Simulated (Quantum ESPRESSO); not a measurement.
## CeO2 (invented, started as CdI2): deformation potentials from strained cells

Wanted: volume and shear deformation potentials of CeO2 (invented, started as CdI2), with elastic constants from the same runs. The cell was relaxed beforehand at this level; its volume lies 24.8 % over that of the starting entry.

Program: Quantum ESPRESSO 7.5. Level of theory: DFT PBE, scalar-relativistic, plane waves, SSSP efficiency pseudopotentials. Results are calculated unless marked as measured.

## (1) The starting structure

It takes space group P-3m1 (No. 164, trigonal). The conventional cell has a = 3.621 Å, b = 3.621 Å, c = 5.416 Å, α = 90.00°, β = 90.00°, γ = 120.00°. Nearest to Ce lie 6 O at 2.28 Å. O has 3 Ce at 2.28 Å nearest. Farther neighbours and most contacts between anions are not listed.

## (2) Ground state

The self-consistent density of the unstrained cell, on which its band runs build.

scf.in reads:

```
&control
   calculation = 'scf'
   prefix = 'x'
   outdir = './tmp'
   pseudo_dir = './pseudo'
   tprnfor = .true.
   tstress = .true.
/
&system
   ibrav = 0
   nat = 3
   ntyp = 2
   ecutwfc = 60.0
   ecutrho = 480.0
   occupations = 'fixed'
   nbnd = 14
/
&electrons
   conv_thr = 1.0d-12
   mixing_beta = 0.7
   electron_maxstep = 100
/
ATOMIC_SPECIES
 Ce    140.1160  Ce.upf
 O      15.9990  O.upf
CELL_PARAMETERS angstrom
     3.621493131    0.000000000    0.000000000
    -1.810746566    3.136305051    0.000000000
     0.000000000    0.000000000    5.416138887
ATOMIC_POSITIONS crystal
 Ce     0.000000000   0.000000000   0.000000000
 O      0.333333333   0.666666667   0.167208150
 O      0.666666667   0.333333333   0.832791850
K_POINTS automatic
 9 9 4 0 0 0
```

Launch:

```bash
> OMP_NUM_THREADS=1 mpirun -n 4 pw.x -nk 4 -in scf.in > scf.out
```

Log:

```text
Program PWSCF v.7.5

     This program is part of the open-source Quantum ESPRESSO suite
     for quantum simulation of materials; please cite
         "P. Giannozzi et al., J. Phys.:Condens. Matter 21 395502 (2009);
         "P. Giannozzi et al., J. Phys.:Condens. Matter 29 465901 (2017);
         "P. Giannozzi et al., J. Chem. Phys. 152 154105 (2020);
     in publications or presentations arising from this work. More details at

     file Ce.upf: wavefunction(s)  6S 0P 5D 0D 4F 0F renormalized
[...]
Total force =     0.000056     Total SCF correction =     0.000000

     Computing stress (Cartesian axis) and pressure

          total   stress  (Ry/bohr**3)                   (kbar)     P=       -1.21
[...]
-0.00000000  -0.00000931  -0.00000000           -0.00       -1.37       -0.00
   0.00000000   0.00000000  -0.00000599            0.00        0.00       -0.88

     Writing all to output data dir ./tmp/x.save/ :
     XML data file, charge density, pseudopotentials, collected wavefunctions

   JOB DONE.
[key lines of the parts left out:]
!    total energy              =    -565.78564844 Ry
convergence has been achieved in  50 iterations
```

Elapsed: 77 s, on 4 MPI ranks of Arm Neoverse V2, shared host; peak memory 0.25 GiB.

A gap read on the k-mesh alone can miss the band edges.

This step gave:

| Quantity | Value |
| --- | --- |
| free energy | -7697.9059 eV |
| energy per atom | -2565.9686 eV |
| volume per atom | 20.51 Å³ |
| pressure | -0.1207 GPa |
| gap on the ground-state mesh | 2.299 eV |

At this level the gap is 2.30 eV on the k-mesh of the self-consistent run, which can miss the band edges.

## (3) Effective masses

The curvature is taken from levels at small steps around each extremum, in 13 directions and at two step lengths.

bands.in reads:

```
&control
  verbosity = 'high'
   calculation = 'bands'
   prefix = 'x'
   outdir = './tmp'
   pseudo_dir = './pseudo'
/
&system
  nbnd = 21
   ibrav = 0
   nat = 3
   ntyp = 2
   ecutwfc = 60.0
   ecutrho = 480.0
   occupations = 'fixed'
/
&electrons
  diago_full_acc = .true.
  diago_thr_init = 1.0d-9
   conv_thr = 1.0d-12
   mixing_beta = 0.7
   electron_maxstep = 100
/
ATOMIC_SPECIES
 Ce    140.1160  Ce.upf
 O      15.9990  O.upf
CELL_PARAMETERS angstrom
     3.621493131    0.000000000    0.000000000
    -1.810746566    3.136305051    0.000000000
     0.000000000    0.000000000    5.416138887
ATOMIC_POSITIONS crystal
 Ce     0.000000000   0.000000000   0.000000000
 O      0.333333333   0.666666667   0.167208150
 O      0.666666667   0.333333333   0.832791850
K_POINTS crystal
 159
   0.000000000  0.000000000 -0.500000000 1
   0.023055141 -0.011527571 -0.500000000 1
   0.000000000  0.019966338 -0.500000000 1
   0.000000000  0.000000000 -0.465519789 1
   0.016302447  0.005967110 -0.500000000 1
   0.016302447 -0.022269556 -0.500000000 1
   0.016302447 -0.008151223 -0.475618809 1
   0.016302447 -0.008151223 -0.524381191 1
      [... 151 more points cut here ...]
```

Launch:

```bash
> OMP_NUM_THREADS=1 mpirun -n 4 pw.x -nk 4 -in bands.in > bands.out
```

Log:

```text
[banner, memory and clock lines left out]
Program PWSCF v.7.5

     file Ce.upf: wavefunction(s)  6S 0P 5D 0D 4F 0F renormalized
     file O.upf: wavefunction(s)  2P renormalized

     Atomic positions and unit cell read from directory:
     ./tmp/x.save/

     Message from routine setup:
     using ibrav=0 with symmetry is DISCOURAGED, use correct ibrav instead

     G-vector sticks info

     bravais-lattice index     =            0
     lattice parameter (alat)  =       6.8436  a.u.
     unit-cell volume          =     415.1379 (a.u.)^3
[...]
7.7847   7.8755   7.8775  11.0791  11.0871

          k = 0.0000 0.0231-0.3343 (  3316 PWs)   bands (ev):

[...]
7.7847   7.8755   7.8775  11.0791  11.0871

          k = 0.0000 0.0000-0.3113 (  3326 PWs)   bands (ev):

[...]
7.7852   7.8814   7.8814  11.0795  11.0795

     [... levels at further points cut ...]
          k = 0.2423 0.3469-0.3609 (  3251 PWs)   bands (ev):

   -27.5438 -13.3954 -12.2404 -10.3916  -8.9095  -7.6771   2.5156   2.7892
     3.0047   3.6594   4.1355   4.3765   6.8266   6.8805   6.9613   7.0739
     7.1773   7.3986   7.7662  11.3520  11.3684

     XML data file, pseudopotentials, collected wavefunctions
```

The job ended after 32 s (4 MPI ranks; peak memory 0.23 GiB; 2.2 min of CPU time).

This step gave:

```yaml
gap: 2.297 eV
least_direct_gap_at_the_extrema: 2.451 eV
```

Principal masses from central differences at 0.008 and 0.03 1/Å; none where several bands meet, where no mass tensor could be fitted or where the gap at the point is too small for a parabola; 0.04 and 0.08 1/Å away from Γ, extrapolated to zero step, since the plane-wave count jumps with k. Band extrema:

```
      band             point      k1      k2   k3  valleys in the zone  degeneracy  E - E_VBM (eV)  direct gap there (eV)  m1 (m_e)  m2 (m_e)  m3 (m_e)  DOS mass of one valley (m_e)  conductivity mass (m_e)  non-parabolicity (1/eV)
conduction                 A       0       0  0.5                    1           1           2.297                  2.618      9.48      9.51      18.1                          11.8                     11.3                        -
conduction                 M       0    -0.5    0                    3           1           2.435                  2.566         -         -         -                             -                        -                        -
   valence  (0.22,0.22,-0.5)  0.2157  0.2157  0.5                    6           1               0                  2.451      1.33      9.74      22.5                          6.62                     3.33                        -
```

The refined gap is 2.297 eV, within a few meV of the value on the ground-state mesh. Spin–orbit coupling is left out, and with these heavy atoms it can move the edges and change the masses.

## (4) Ground state of the strained cell: uniform, +1 %

Uniform scaling of the cell gives the volume potentials and the stiffness against it.

The cell differs from the one that the last finished run ended in (a 3.621 → 3.658 Å, b 3.621 → 3.658 Å, c 5.416 → 5.470 Å).

relax.in reads:

```
&control
   calculation = 'relax'
   prefix = 'x'
   outdir = './tmp'
   pseudo_dir = './pseudo'
   tprnfor = .true.
   tstress = .true.
   forc_conv_thr = 1.5d-04
   etot_conv_thr = 1.0d-06
   nstep = 40
/
&system
   ibrav = 0
   nat = 3
   ntyp = 2
   ecutwfc = 60.0
   ecutrho = 480.0
   occupations = 'fixed'
   nbnd = 14
/
&electrons
   conv_thr = 1.0d-10
   mixing_beta = 0.7
   electron_maxstep = 100
/
&ions
/
ATOMIC_SPECIES
 Ce    140.1160  Ce.upf
 O      15.9990  O.upf
CELL_PARAMETERS angstrom
     3.657708062    0.000000000    0.000000000
    -1.828854031    3.167668101    0.000000000
     0.000000000    0.000000000    5.470300276
ATOMIC_POSITIONS crystal
 Ce     0.000000000   0.000000000   0.000000000
 O      0.333333333   0.666666667   0.167208150
 O      0.666666667   0.333333333   0.832791850
K_POINTS automatic
 6 6 4 0 0 0
```

Launch:

```bash
> OMP_NUM_THREADS=1 mpirun -n 4 pw.x -nk 4 -in relax.in > relax.out
```

Log:

```text
[banner, memory and clock lines left out]
Program PWSCF v.7.5

     file Ce.upf: wavefunction(s)  6S 0P 5D 0D 4F 0F renormalized
     file O.upf: wavefunction(s)  2P renormalized
     Message from routine setup:
     using ibrav=0 with symmetry is DISCOURAGED, use correct ibrav instead

     G-vector sticks info

     bravais-lattice index     =            0
     lattice parameter (alat)  =       6.9121  a.u.
     unit-cell volume          =     427.7170 (a.u.)^3
[...]
bfgs converged in   6 scf cycles and   5 bfgs steps
     (criteria: energy <  1.0E-06 Ry, force <  1.5E-04 Ry/Bohr)

     End of BFGS Geometry Optimization

     Final energy             =    -565.7848845978 Ry

     File ./tmp/x.bfgs deleted, as requested
Begin final coordinates

ATOMIC_POSITIONS (crystal)
[...]
O                0.3333333330        0.6666666670        0.1624194076
O                0.6666666670        0.3333333330        0.8375805924
End final coordinates

     XML data file, charge density, pseudopotentials, collected wavefunctions
[key lines of the parts left out:]
!    total energy              =    -565.78488460 Ry
convergence has been achieved in   3 iterations
```

Wall time 2.9 min (4 MPI ranks); peak memory 0.26 GiB.

Relaxation path:

```csv
step,energy less that of the first step (eV),largest force (eV/Å)
1,0.0000,0.2653
2,-0.0026,0.2102
3,-0.0048,0.1494
4,-0.0066,0.0580
5,-0.0070,0.0002
6,-0.0070,0.0001
```

The atoms that moved most (Å):

| atom | dx | dy | dz | length |
| --- | --- | --- | --- | --- |
| O2 | 0.000 | 0.000 | -0.026 | 0.026 |
| O3 | 0.000 | 0.000 | 0.026 | 0.026 |

Final coordinates:

```cif
data_structure
_symmetry_space_group_name_H-M 'P 1'
_symmetry_Int_Tables_number 1
_cell_length_a 3.6577
_cell_length_b 3.6577
_cell_length_c 5.4703
_cell_angle_alpha 90.000
_cell_angle_beta 90.000
_cell_angle_gamma 120.000
_cell_volume 63.38
loop_
_atom_site_label
_atom_site_type_symbol
_atom_site_fract_x
_atom_site_fract_y
_atom_site_fract_z
_atom_site_occupancy
Ce1 Ce 0.00000 0.00000 0.00000 1
O2 O 0.33333 0.66667 0.16242 1
O3 O 0.66667 0.33333 0.83758 1
```

The relaxation ends 2.3 meV an atom lower, with a largest force of 1.5e-4 eV/Å.

## (5) Strained cell: uniform, +1 %

The levels at the band extrema in this cell.

bands.in reads:

```
&control
  verbosity = 'high'
   calculation = 'bands'
   prefix = 'x'
   outdir = './tmp'
   pseudo_dir = './pseudo'
/
&system
  nbnd = 18
   ibrav = 0
   nat = 3
   ntyp = 2
   ecutwfc = 60.0
   ecutrho = 480.0
   occupations = 'fixed'
/
&electrons
  diago_full_acc = .true.
  diago_thr_init = 1.0d-9
   conv_thr = 1.0d-10
   mixing_beta = 0.7
   electron_maxstep = 100
/
ATOMIC_SPECIES
 Ce    140.1160  Ce.upf
 O      15.9990  O.upf
CELL_PARAMETERS angstrom
     3.657708062    0.000000000    0.000000000
    -1.828854031    3.167668101    0.000000000
     0.000000000    0.000000000    5.470300276
ATOMIC_POSITIONS crystal
 Ce     0.000000000   0.000000000   0.000000000
 O      0.333333333   0.666666667   0.162419408
 O      0.666666667   0.333333333   0.837580592
K_POINTS crystal
 7
   0.000000000  0.000000000  0.500000000 1
   0.500000000  0.500000000  0.000000000 1
   0.000000000  0.500000000  0.000000000 1
   0.500000000  0.000000000  0.000000000 1
  -0.431323089  0.215661545  0.500000000 1
  -0.215661544 -0.215661545  0.500000000 1
  -0.215661544  0.431323089  0.500000000 1
```

Launch:

```bash
> OMP_NUM_THREADS=1 mpirun -n 4 pw.x -nk 4 -in bands.in > bands.out
```

Log:

```text
[banner, memory and clock lines left out]
Program PWSCF v.7.5

     file Ce.upf: wavefunction(s)  6S 0P 5D 0D 4F 0F renormalized
     file O.upf: wavefunction(s)  2P renormalized

     Atomic positions and unit cell read from directory:
     ./tmp/x.save/

     Message from routine setup:
     using ibrav=0 with symmetry is DISCOURAGED, use correct ibrav instead

     G-vector sticks info

     bravais-lattice index     =            0
     lattice parameter (alat)  =       6.9121  a.u.
     unit-cell volume          =     427.7170 (a.u.)^3
[...]
-27.8470 -14.0939 -11.4345 -10.7049 -10.6101  -7.3114   1.7261   2.5470
[...]
6.8302   7.2785

          k = 0.0000 0.5774 0.0000 (  3342 PWs)   bands (ev):

[...]
6.8302   7.2785

          k = 0.5000 0.2887 0.0000 (  3342 PWs)   bands (ev):

[...]
6.8302   7.2785

     [... levels at further points cut ...]
          k =-0.2157 0.3735 0.3343 (  3362 PWs)   bands (ev):

   -27.8765 -13.5940 -12.5067 -10.7183  -9.1862  -8.0583   2.3240   2.6069
     2.6944   3.4088   3.8610   4.1315   6.4847   6.5374   6.6198   6.7275
     6.8369   7.0209

     XML data file, pseudopotentials, collected wavefunctions
```

Elapsed: 3.6 s, on 4 MPI ranks; peak memory 0.23 GiB; 14 s of CPU time.

From the highest filled level of the list; bands 1 to 12 are filled. Levels at the listed points:

| k1 | k2 | k3 | band 10 (eV) | band 11 (eV) | band 12 (eV) | band 13 (eV) | band 14 (eV) | band 15 (eV) |
| --- | --- | --- | --- | --- | --- | --- | --- | --- |
| 0 | 0 | 0.5 | -0.9005 | -0.3011 | -0.3011 | 2.212 | 2.413 | 2.413 |
| 0.5 | 0.5 | 0 | -0.3336 | -0.2903 | -0.1913 | 2.345 | 2.363 | 2.453 |
| 0 | 0.5 | 0 | -0.3336 | -0.2903 | -0.1913 | 2.345 | 2.363 | 2.453 |
| 0.5 | 0 | 0 | -0.3336 | -0.2903 | -0.1913 | 2.345 | 2.363 | 2.453 |
| -0.4313 | 0.2157 | 0.5 | -0.7227 | -0.2705 | 0 | 2.353 | 2.406 | 2.488 |
| -0.2157 | -0.2157 | 0.5 | -0.7227 | -0.2705 | 0 | 2.353 | 2.406 | 2.488 |
| -0.2157 | 0.4313 | 0.5 | -0.7227 | -0.2705 | 0 | 2.353 | 2.406 | 2.488 |

## (6) Ground state of the strained cell: uniform, -1 %

The opposite sign, so that central differences cancel the even orders.

The cell differs from the one that the last finished run ended in (a 3.658 → 3.585 Å, b 3.658 → 3.585 Å, c 5.470 → 5.362 Å).

relax.in, as its differences from that of step 4:

```diff
@@ -31,5 +31,5 @@
 CELL_PARAMETERS angstrom
-     3.657708062    0.000000000    0.000000000
-    -1.828854031    3.167668101    0.000000000
-     0.000000000    0.000000000    5.470300276
+     3.585278200    0.000000000    0.000000000
+    -1.792639100    3.104942000    0.000000000
+     0.000000000    0.000000000    5.361977498
 ATOMIC_POSITIONS crystal
```

Launch:

```bash
> OMP_NUM_THREADS=1 mpirun -n 4 pw.x -nk 4 -in relax.in > relax.out
```

Log:

```text
[banner, memory and clock lines left out]
Program PWSCF v.7.5

     file Ce.upf: wavefunction(s)  6S 0P 5D 0D 4F 0F renormalized
     file O.upf: wavefunction(s)  2P renormalized
     Message from routine setup:
     using ibrav=0 with symmetry is DISCOURAGED, use correct ibrav instead

     G-vector sticks info

     bravais-lattice index     =            0
     lattice parameter (alat)  =       6.7752  a.u.
     unit-cell volume          =     402.8079 (a.u.)^3
[...]
bfgs converged in   6 scf cycles and   5 bfgs steps
     (criteria: energy <  1.0E-06 Ry, force <  1.5E-04 Ry/Bohr)

     End of BFGS Geometry Optimization

     Final energy             =    -565.7847192048 Ry

     File ./tmp/x.bfgs deleted, as requested
Begin final coordinates

ATOMIC_POSITIONS (crystal)
[...]
O                0.3333333330        0.6666666670        0.1721157548
O                0.6666666670        0.3333333330        0.8278842452
End final coordinates

     XML data file, charge density, pseudopotentials, collected wavefunctions
[key lines of the parts left out:]
!    total energy              =    -565.78471920 Ry
convergence has been achieved in   3 iterations
```

Run time: 3 min. Hardware: 4 MPI ranks; peak memory 0.25 GiB.

Step by step:

```
step  energy less that of the first step (eV)  largest force (eV/Å)
   1                                   0.0000                0.2906
   2                                  -0.0031                0.2243
   3                                  -0.0056                0.1515
   4                                  -0.0075                0.0428
   5                                  -0.0076                0.0002
   6                                  -0.0076                0.0001
```

The atoms that moved most (Å):

```
atom     dx     dy      dz  length
  O3  0.000  0.000  -0.026   0.026
  O2  0.000  0.000   0.026   0.026
```

The relaxed structure:

```
CELL_PARAMETERS angstrom
3.58528 0.00000 0.00000
-1.79264 3.10494 0.00000
0.00000 0.00000 5.36198
ATOMIC_POSITIONS crystal
Ce 0.00000 0.00000 0.00000
O 0.33333 0.66667 0.17212
O 0.66667 0.33333 0.82788
```

The relaxation ends 2.5 meV an atom lower, with a largest force of 1.4e-4 eV/Å.

## (7) Strained cell: uniform, -1 %

bands.in, as its differences from that of step 5:

```diff
@@ -27,9 +27,9 @@
 CELL_PARAMETERS angstrom
-     3.657708062    0.000000000    0.000000000
-    -1.828854031    3.167668101    0.000000000
-     0.000000000    0.000000000    5.470300276
+     3.585278200    0.000000000    0.000000000
+    -1.792639100    3.104942000    0.000000000
+     0.000000000    0.000000000    5.361977498
 ATOMIC_POSITIONS crystal
  Ce     0.000000000   0.000000000   0.000000000
- O      0.333333333   0.666666667   0.162419408
- O      0.666666667   0.333333333   0.837580592
+ O      0.333333333   0.666666667   0.172115755
+ O      0.666666667   0.333333333   0.827884245
 K_POINTS crystal
```

Launch:

```bash
> OMP_NUM_THREADS=1 mpirun -n 4 pw.x -nk 4 -in bands.in > bands.out
```

Log:

```text
[banner, memory and clock lines left out]
Program PWSCF v.7.5

     file Ce.upf: wavefunction(s)  6S 0P 5D 0D 4F 0F renormalized
     file O.upf: wavefunction(s)  2P renormalized

     Atomic positions and unit cell read from directory:
     ./tmp/x.save/

     Message from routine setup:
     using ibrav=0 with symmetry is DISCOURAGED, use correct ibrav instead

     G-vector sticks info

     bravais-lattice index     =            0
     lattice parameter (alat)  =       6.7752  a.u.
     unit-cell volume          =     402.8079 (a.u.)^3
[...]
-27.1524 -13.7246 -10.9893 -10.0398  -9.9585  -6.5737   2.2240   2.9764
[...]
7.5229   8.0183

          k = 0.0000 0.5774 0.0000 (  3154 PWs)   bands (ev):

[...]
7.5229   8.0183

          k = 0.5000 0.2887 0.0000 (  3154 PWs)   bands (ev):

[...]
7.5229   8.0183

     [... levels at further points cut ...]
          k =-0.2157 0.3735 0.3343 (  3140 PWs)   bands (ev):

   -27.1895 -13.1785 -12.0837 -10.0660  -8.4747  -7.3598   2.8656   3.0873
     3.2243   3.9282   4.4349   4.6414   7.1878   7.2451   7.3022   7.4444
     7.5386   7.7365

     XML data file, pseudopotentials, collected wavefunctions
```

Run time: 3.3 s. Hardware: 4 MPI ranks; peak memory 0.22 GiB.

From the highest filled level of the list; bands 1 to 12 are filled. Levels at the listed points:

```csv
k1,k2,k3,band 10 (eV),band 11 (eV),band 12 (eV),band 13 (eV),band 14 (eV),band 15 (eV)
0,0,0.5,-0.9835,-0.3411,-0.3411,2.38,2.62,2.62
0.5,0.5,0,-0.436,-0.0865,-0.0728,2.522,2.549,2.658
0,0.5,0,-0.436,-0.0865,-0.0728,2.522,2.549,2.658
0.5,0,0,-0.436,-0.0865,-0.0728,2.522,2.549,2.658
-0.4313,0.2157,0.5,-0.7132,-0.2065,0,2.546,2.604,2.661
-0.2157,-0.2157,0.5,-0.7132,-0.2065,0,2.546,2.604,2.661
-0.2157,0.4313,0.5,-0.7132,-0.2065,0,2.546,2.604,2.661
```

(Continued in part 2 of 3.)

[Launcher and loader lines and one remark on files are left out of these logs.]

[Logs are printed without paths, hosts, clocks, repeated set-up lines and the standing remarks that a program may print on its own settings, such as how far it seeks lower states.]

[Hosts, paths, dates, database ids (printed as entryN), source tags and the programs' standing remarks are cut or masked in the printed files.]
